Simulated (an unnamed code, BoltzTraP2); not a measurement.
# Carriers in KZnCl3 (invented, perovskite type), part 3 of 3

How do electrons and holes move in KZnCl3 (invented, perovskite type)? Find the band edges, their curvature and the transport coefficients against doping.

unnamed code; DFT PBEsol, scalar-relativistic, plane waves, PAW.

So far, gap on the ground-state mesh (eV): step 2 (a first look on a coarse mesh) 1.08; step 3 (relaxing cell and atoms, k-mesh 6×6×6, smearing width 0.02 eV) 1.54; step 7 (k-mesh 6×6×6, smearing width 0.01 eV, other band count) 1.54.

## (9) BoltzTraP2

BoltzTraP2 reads the same dense bands, as an independent check.

This step: DFT PBEsol, scalar-relativistic, plane waves, PAW; rigid bands, constant relaxation time (BoltzTraP2 26.3.1).

Launch:

```bash
$ btp2 -vv -n 4 interpolate -m 5 -e -0.1 -E 0.1 boltztrap.boltztrap
$ btp2 -vv -n 4 integrate interpolation.bt2 300:1000:300
```

Numbers of over 12 decimals in the logs are rounded to 6 here.

The log of the run:

```text
[... loader messages cut ...]
INFO    │ successfully loaded a VASP calculation
INFO    │ Fermi energy: 0.145929
INFO    │ Number of independent second-order linear response tensors: 1
INFO    │ Nvalence (before BANDANA) = 42.0
INFO    │ BANDANA output
INFO    │ 14 -0.011163 0.050598 True
INFO    │ 15 0.039528 0.086182 True
INFO    │ 16 0.053192 0.116872 True
INFO    │ 17 0.068917 0.116872 True
INFO    │ 18 0.074153 0.117606 True
INFO    │ 19 0.089242 0.117606 True
INFO    │ 20 0.091493 0.117606 True
INFO    │ 21 0.174250 0.361554 True
INFO    │ Nvalence (after BANDANA chops off low and high lying bands) = 14.0
INFO    │ there are 56 irreducible k points in the input
INFO    │ 280 irreducible k points have been requested
INFO    │ 48 unique rotations
INFO    │ 13440 total k points in the sphere
INFO    │ 393 irreducible k points have been generated
INFO    │ the interpolation took 0.0434 s
INFO    │ about to save the results to <dir>
INFO    │ saving the results took 0.0361 s
INFO    │ successfully loaded a BT2 calculation
INFO    │ Fermi energy: 0.145929
INFO    │ sucessfully loaded interpolation.bt2
INFO    │ rebuilding the bands took 0.181 s
INFO    │ computing the DOS took 0.132 s
INFO    │ smoothing the DOS took 0.000908 s
INFO    │ Temperatures: [300. 600. 900.]
INFO    │ Fermi level from DFT: 0.145929
INFO    │ Refined Fermi level: 0.146009
INFO    │ Intrinsic chemical potential for each T: [0.14600857 0.14600857 0.14600857]
INFO    │ Chemical potentials: [0.01519027 0.01566511 0.01613995 0.01661479 0.01708963 0.01756447
INFO    │  ...
INFO    │ computing the FD moments took 0.329 s
INFO    │ trace output file: interpolation.trace
INFO    │ conductivity/seebeck output file: interpolation.condtens
INFO    │ Hall coefficient output file: interpolation.halltens
INFO    │ JSON output file: interpolation.btj
```

The job ended after 4.7 s (4 threads of Intel Xeon Platinum 8259CL at 2.50GHz (Skylake/Cascade Lake), shared host; peak memory 0.55 GiB; 5.1 s of CPU time).

Resolved: 1.6 or more steps of the interpolation mesh to the thermal or Fermi wavevector, and some 400 points in the thermal shell; interpolated between the rows of .condtens and .halltens to the stated doping; x, y and z agree. Transport, by row:

| T (K) | doping (cm^-3, + holes) | mu - E_VBM (eV) | S x (uV/K) | sigma/tau x (1/(Ω m s)) | kappa_e/tau x (W/(m K s)) | R_H xyz, B along z (cm³/C) | resolved by the mesh |
| --- | --- | --- | --- | --- | --- | --- | --- |
| 300 | -1.00e21 | 2.712 | -7.9 | 6.41e19 | 5.39e14 | -0.00718 | no |
| 300 | -3.00e20 | 2.133 | 14.8 | 2.59e19 | 1.76e14 | -0.0218 | no |
| 300 | -1.00e20 | 1.855 | -28.9 | 1.07e19 | 6.93e13 | -0.0589 | no |
| 300 | -3.00e19 | 1.686 | -66.5 | 3.64e18 | 1.94e13 | -0.191 | no |
| 300 | -1.00e19 | 1.606 | -124 | 1.15e18 | 8.05e12 | -0.639 | no |
| 300 | -1.00e18 | 1.521 | -308.3 | 1.27e17 | 5.97e11 | -5.95 | no |
| 300 | 1.00e18 | 0.1677 | 782.7 | 1.63e16 | 8.42e10 | 5.22 | yes |
| 300 | 1.00e19 | 0.1081 | 584.5 | 1.63e17 | 8.47e11 | 0.521 | yes |
| 300 | 3.00e19 | 0.0794 | 490 | 4.90e17 | 2.54e12 | 0.174 | yes |
| 300 | 1.00e20 | 0.0473 | 387 | 1.63e18 | 8.49e12 | 0.0521 | yes |
| 300 | 3.00e20 | 0.0164 | 294.2 | 4.92e18 | 2.56e13 | 0.0173 | yes |
| 300 | 1.00e21 | -0.0235 | 195.4 | 1.66e19 | 8.67e13 | 0.00513 | yes |
| 600 | -1.00e21 | 2.709 | -19.7 | 6.99e19 | 1.12e15 | -0.00644 | yes |
| 600 | -3.00e20 | 2.134 | -27.6 | 2.59e19 | 3.96e14 | -0.0215 | no |
| 600 | -1.00e20 | 1.847 | -69.2 | 1.01e19 | 1.37e14 | -0.062 | no |
| 600 | -3.00e19 | 1.671 | -125.6 | 3.26e18 | 4.08e13 | -0.209 | no |
| 600 | -1.00e19 | 1.575 | -203.8 | 1.14e18 | 1.31e13 | -0.622 | no |
| 600 | -1.00e18 | 1.437 | -393.1 | 1.17e17 | 1.26e12 | -6.17 | no |
| 600 | 1.00e18 | 0.3873 | 846.8 | 1.66e16 | 1.40e11 | 4.92 | yes |
| 600 | 1.00e19 | 0.2682 | 648.5 | 1.66e17 | 1.41e12 | 0.492 | yes |
| 600 | 3.00e19 | 0.2112 | 553.8 | 4.99e17 | 4.24e12 | 0.164 | yes |
| 600 | 1.00e20 | 0.1482 | 450.1 | 1.66e18 | 1.42e13 | 0.0491 | yes |
| 600 | 3.00e20 | 0.0892 | 355.5 | 5.00e18 | 4.28e13 | 0.0163 | yes |
| 600 | 1.00e21 | 0.0194 | 251.8 | 1.67e19 | 1.46e14 | 0.00486 | yes |
| 900 | -1.00e21 | 2.704 | -28.6 | 7.18e19 | 1.60e15 | -0.00621 | yes |
| 900 | -3.00e20 | 2.128 | -51.2 | 2.62e19 | 5.61e14 | -0.021 | yes |
| 900 | -1.00e20 | 1.833 | -100 | 9.93e18 | 1.92e14 | -0.0623 | no |
| 900 | -3.00e19 | 1.643 | -172.2 | 3.16e18 | 5.76e13 | -0.21 | no |
| 900 | -1.00e19 | 1.526 | -255.5 | 1.09e18 | 1.88e13 | -0.627 | yes |
| 900 | -1.00e18 | 1.333 | -448.4 | 1.11e17 | 1.85e12 | -6.25 | yes |
| 900 | 1.00e18 | 0.6222 | 875.9 | 1.62e16 | 2.33e11 | 4.72 | yes |
| 900 | 1.00e19 | 0.4435 | 679.1 | 1.62e17 | 1.88e12 | 0.476 | yes |
| 900 | 3.00e19 | 0.3581 | 584.5 | 4.87e17 | 5.63e12 | 0.159 | yes |
| 900 | 1.00e20 | 0.264 | 480.7 | 1.62e18 | 1.88e13 | 0.0476 | yes |
| 900 | 3.00e20 | 0.1768 | 385.9 | 4.87e18 | 5.67e13 | 0.0158 | yes |
| 900 | 1.00e21 | 0.0762 | 281.8 | 1.62e19 | 1.92e14 | 0.00472 | yes |

Where its mesh resolves the carriers it lies within 3 µV/K of the own sums, in the mean over directions.

## (10) Outcome

```json
{
  "gap": "1.541 eV, indirect",
  "valence-band maximum": "R",
  "conduction-band minimum": "Γ",
  "electron masses (mₑ)": "0.225, 0.225, 0.225",
  "hole masses along [100], from the top branch down (mₑ)": "27.1, 0.776, 0.776",
  "hole masses along [111], from the top branch down (mₑ)": "1.94, 1.1, 1.1",
  "Seebeck coefficient at 300 K, p-type 1e19 cm⁻³ (x, y, z)": "585, 585, 585 µV/K"
}
```

**Reading.** KZnCl3 (invented, perovskite type) has an indirect gap of 1.54 eV at this level, from R to Γ, with conductivity masses of 0.23 mₑ (from the curvature) for electrons and 1.7 mₑ (thermal average) for holes. The conduction valley is nearly isotropic. The valence top is 3-fold degenerate, so holes have several branches whose masses depend on direction. At 1e20 cm⁻³ and 300 K the power factor over τ is larger for holes, by a factor of 21; equal relaxation times are assumed, which favours heavy bands. BoltzTraP2 and the finer own interpolation differ by 0 µV/K in the median over 21 shared points, 3 at most. Between 1e17 and 1e18 cm⁻³ the Seebeck coefficient of holes falls by 198 µV/K, the (k/e) ln 10 = 198 µV/K a decade of a non-degenerate gas. Semilocal functionals usually give gaps that are too small, and light masses that are too light along with them. The structure was built on a prototype and is not known to exist; its stability against other structures was not tested. Without spin–orbit coupling the valence top is threefold; the coupling would split off one band and change the heavy-hole masses.

[Launcher and loader lines and one remark on files are left out of these logs.]

[Logs are printed without paths, hosts, clocks, repeated set-up lines and the standing remarks that a program may print on its own settings, such as how far it seeks lower states.]

[Hosts, paths, dates, database ids (printed as entryN), source tags and the programs' standing remarks are cut or masked in the printed files.]
